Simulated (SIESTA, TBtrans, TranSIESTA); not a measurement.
# Green-function transport: 11 atomic layers of GaP(001), P-terminated, between Pt(100) leads (relaxed at zero bias, lead layers held), part 4 of 4

Aim: how much does the transmission of 11 atomic layers of GaP(001), P-terminated, between Pt(100) leads (relaxed at zero bias, lead layers held) hang on the level of theory, and what does each level cost? The current runs along the third cell vector; the first and last atoms are layers of the leads.

SIESTA 5.4.2, TranSIESTA 5.4.2 and TBtrans 5.4.2; PBE, numerical atomic orbitals (DZP), PseudoDojo norm-conserving files converted to PSML; other levels are named step by step (the session's first sound run).

So far, conductance (G₀): step 5 (transmission at zero bias) 0.0318; step 7 (case periodic cell) 0.0310; step 9 (case basis SZP, periodic cell) 0.0301; step 11 (LDA PseudoDojo norm-conserving, case functional LDA, periodic …) 0.0398.

### Step 13. T(E) at 0 V

This step: PBE, numerical atomic orbitals (DZP), PseudoDojo norm-conserving files converted to PSML; Hamiltonian of the periodic cell between leads' self-energies (TBtrans 5.4.2).

TBT.fdf

```
TS.Voltage 0 eV
TBT.HS DEV.TSHS
%block TBT.k
  28 0 0 0.0
  0 28 0 0.0
  0 0 1 0.0
%endblock TBT.k
%block TBT.Contour.line
  from -0.62 eV to 0.62 eV
  delta 0.04 eV
  method mid-rule
%endblock TBT.Contour.line
TBT.T.Bulk true
TBT.DOS.Gf true
TBT.T.Eig 0
TBT.Elecs.Eta 0.0001 eV
%include DEV.fdf
```

Started as:

```
OMP_NUM_THREADS=1 mpirun -n 8 tbtrans TBT.fdf > dense.tbt0.out
```

What it wrote:

```text
[set-up: chosen lines alone; mixer, timer, moment and ruler lines and repeats of a warning are left out throughout]
                           *  WELCOME TO TBtrans  *
reinit: Reading from file TBT.fdf
reinit: System Label: DEV
tbt: Number of transport k-points = 394
tbt: Electronic temperature (reference)             =  300.0000 K
tbt: No applied bias
tbt:           >> Electrodes <<
tbt: >> Left
tbt:   Chemical shift                               =    0.000000 eV
tbt:   Electronic temperature                       =  300.000000 K
[...]
tbt:   Electronic temperature                       =  300.000000 K
tbt:   Electrode self-energy imaginary Eta          =  0.1000E-03 eV
ts:              >> TBtrans contour <<
 Left principal cell is perfect!
 Right principal cell is perfect!
Region (21): [A]-device
  [ 9 -- 29 ]
  [ 1 -- 8 ]
  [ 9 -- 14 ]
  [ 30 -- 37 ]
  [ 22 -- 29 ]
Region (4): [TRI] device region
tbt: [memory] sum of electrode and sparse: 15.156 MB
tbt: Estimated file size of DEV.TBT.nc: 31.003 MB
[...]
Currents (ensure entire Fermi function window):
Left -> Right, V [V] / I [A]:  0.00000     V /  0.00000     A
Left -> Right, V [V] / P [W]:  0.00000     V /  0.00000     W
```

The job ended after 9.1 min (8 MPI ranks of Arm Neoverse V2, shared host; peak memory 0.47 GiB).

One spin. The transmission by energy, zero at the Fermi level:

energy (eV), transmission and a bar from the least value:
```
   -0.600     0.0155 
   -0.560     0.0159 
   -0.520     0.0165 #
   -0.480     0.0165 #
   -0.440     0.0168 #
   -0.400     0.0173 ##
   -0.360     0.0178 ##
   -0.320     0.0182 ##
   -0.280     0.0198 ####
   -0.240     0.0216 ######
   -0.200     0.0248 #########
   -0.160     0.0279 ###########
   -0.120     0.0307 ##############
   -0.080     0.0311 ##############
   -0.040     0.0320 ###############
    0.000     0.0338 #################
    0.040     0.0354 ##################
    0.080     0.0394 ######################
    0.120     0.0412 ########################
    0.160     0.0448 ###########################
    0.200     0.0477 #############################
    0.240     0.0463 ############################
    0.280     0.0478 ##############################
    0.320     0.0444 ##########################
    0.360     0.0483 ##############################
    0.400     0.0451 ###########################
    0.440     0.0390 ######################
    0.480     0.0292 #############
    0.520     0.0278 ###########
    0.560     0.0281 ############
    0.600     0.0288 ############
```

The conductance is 0.0341 G0, 7.0 % over that of the case PBE, DZP. The thermopower is negative, since T(E) rises through the Fermi level. By hand: Mott's formula S = −(π²k²T/3e) d ln T/dE has the factor 7.33 µV/K × eV at 300 K; T(−0.05 eV) = 0.03178 and T(+0.05 eV) = 0.03642 give a slope of 1.36 per eV and S ≈ -9.98 µV/K, against -10.3 from the full integral. Per area that is a resistance of 0.0597 Ω µm².

### Step 14. Levels compared

This step: transmission of one junction over levels of basis, functional and code, with cost (SIESTA post-processed).

The levels are set side by side. They share one geometry, unless a row names other leads, so they differ by the settings that each row names.

Times from shared hosts. Ladder, by row:

| level | program | T at E_F, sum over listed spins | conductance (G0) | r.m.s. of T(E) from the first row | core-minutes, all zero-bias steps |
| --- | --- | --- | --- | --- | --- |
| PBE, DZP | TBtrans | 0.03 | 0.03184 | 0 | 211.5 |
| periodic cell | TBtrans | 0.02936 | 0.03105 | 0.003226 | 82.88 |
| basis SZP, periodic cell | TBtrans | 0.02879 | 0.03007 | 0.003079 | 31.24 |
| functional LDA, periodic cell | TBtrans | 0.03834 | 0.03977 | 0.007571 | 78.02 |
| periodic cell, transverse k mesh 28×28 | TBtrans | 0.03378 | 0.03406 | 0.004449 | 138.5 |

1e-10 stands for smaller values and for energies where a level's lead has no channel. Table of transmission by energy, zero at the Fermi level:

| energy (eV) | PBE, DZP | periodic cell | basis SZP, periodic cell | functional LDA, periodic cell | periodic cell, transverse k mesh … |
| --- | --- | --- | --- | --- | --- |
| -0.600 | 0.0154 | 0.0154 | 0.0146 | 0.0188 | 0.0155 |
| -0.560 | 0.0155 | 0.0154 | 0.0147 | 0.0189 | 0.0159 |
| -0.520 | 0.0167 | 0.0173 | 0.0174 | 0.0209 | 0.0165 |
| -0.440 | 0.0163 | 0.0160 | 0.0152 | 0.0201 | 0.0168 |
| -0.400 | 0.0174 | 0.0169 | 0.0162 | 0.0214 | 0.0173 |
| -0.360 | 0.0186 | 0.0181 | 0.0172 | 0.0229 | 0.0178 |
| -0.320 | 0.0196 | 0.0190 | 0.0182 | 0.0241 | 0.0182 |
| -0.280 | 0.0212 | 0.0206 | 0.0196 | 0.0254 | 0.0198 |
| -0.200 | 0.0257 | 0.0246 | 0.0239 | 0.0314 | 0.0248 |
| -0.160 | 0.0298 | 0.0287 | 0.0279 | 0.0358 | 0.0279 |
| -0.120 | 0.0341 | 0.0331 | 0.0317 | 0.0406 | 0.0307 |
| -0.080 | 0.0301 | 0.0293 | 0.0282 | 0.0372 | 0.0311 |
| -0.040 | 0.0289 | 0.0281 | 0.0276 | 0.0360 | 0.0320 |
| 0.000 | 0.0300 | 0.0294 | 0.0288 | 0.0383 | 0.0338 |
| 0.040 | 0.0326 | 0.0316 | 0.0318 | 0.0404 | 0.0354 |
| 0.080 | 0.0461 | 0.0455 | 0.0380 | 0.0563 | 0.0394 |
| 0.120 | 0.0413 | 0.0402 | 0.0368 | 0.0493 | 0.0412 |
| 0.160 | 0.0500 | 0.0483 | 0.0469 | 0.0615 | 0.0448 |
| 0.200 | 0.0476 | 0.0485 | 0.0440 | 0.0614 | 0.0477 |
| 0.280 | 0.0394 | 0.0397 | 0.0366 | 0.0507 | 0.0478 |
| 0.320 | 0.0441 | 0.0441 | 0.0422 | 0.0541 | 0.0444 |
| 0.360 | 0.0500 | 0.0510 | 0.0404 | 0.0584 | 0.0483 |
| 0.400 | 0.0327 | 0.0340 | 0.0292 | 0.0427 | 0.0451 |
| 0.440 | 0.0273 | 0.0275 | 0.0252 | 0.0347 | 0.0390 |
| 0.520 | 0.0244 | 0.0243 | 0.0223 | 0.0309 | 0.0278 |
| 0.560 | 0.0239 | 0.0238 | 0.0231 | 0.0314 | 0.0281 |
| 0.600 | 0.0249 | 0.0247 | 0.0218 | 0.0323 | 0.0288 |

### Step 15. What came out

| Property | Result |
| --- | --- |
| conductance, PBE, DZP | 0.0318 G₀ |
| conductance, periodic cell | 0.0310 G₀ |
| conductance, basis SZP, periodic cell | 0.0301 G₀ |
| conductance, functional LDA, periodic cell | 0.0398 G₀ |
| conductance, periodic cell, transverse k mesh 28×28 | 0.0341 G₀ |
| largest force component left on a free atom in the relaxation shown, at its settings | 0.0662 eV/Å |

In words: The conductance is 0.0318 G0 by PBE, DZP and spans 0.0301 (basis SZP, periodic cell) to 0.0398 G0 (functional LDA, periodic cell) over the 5 levels of the ladder counted here; side tests aren't counted. So the choice matters moderately. In the case PBE, DZP the junction passes 0.78 % of what the lead's channels allow. Among rungs that give a conductance the cost spans 31 to 212 core-minutes on shared hosts, where costs within about 30 % count as alike and the number of cycles enters too; among the ladder's rungs the cheapest within 10 % of the conductance by PBE, DZP is basis SZP, periodic cell, a match at the Fermi level that need not hold over the whole curve. In the case periodic cell T(E) doesn't run one way near the Fermi level; it lies from 0.028 to 0.045 within 0.08 eV. T(E) is not on one transverse mesh throughout (14×14 and 28×28), so differences between cases hold the meshes' errors too. TranSIESTA warns that the electrodes have fewer than the 20 k-points along the current that it recommends. The first level has open boundaries; rungs on a periodic cell are best compared with each other, since against an open run the change of boundary enters too. The barrier is strained to the lead's lattice, with one termination and registry; semilocal functionals give it too small a gap. Spin-orbit coupling is left out. Of the session's 17 records, 4 are not shown: repeated electrode runs and relaxations, cycles of the same form as earlier ones, some side tests of settings, or summaries that rest on unsound runs.

[Logs are printed without paths, hosts, clocks, repeated set-up lines and the standing remarks that a program may print on its own settings, such as how far it seeks lower states.]

[Hosts, paths, dates, database ids (printed as entryN), source tags and the programs' standing remarks are cut or masked in the printed files.]

[The hand estimate by Mott's formula is printed only where it lies within 25 % of the full integral.]
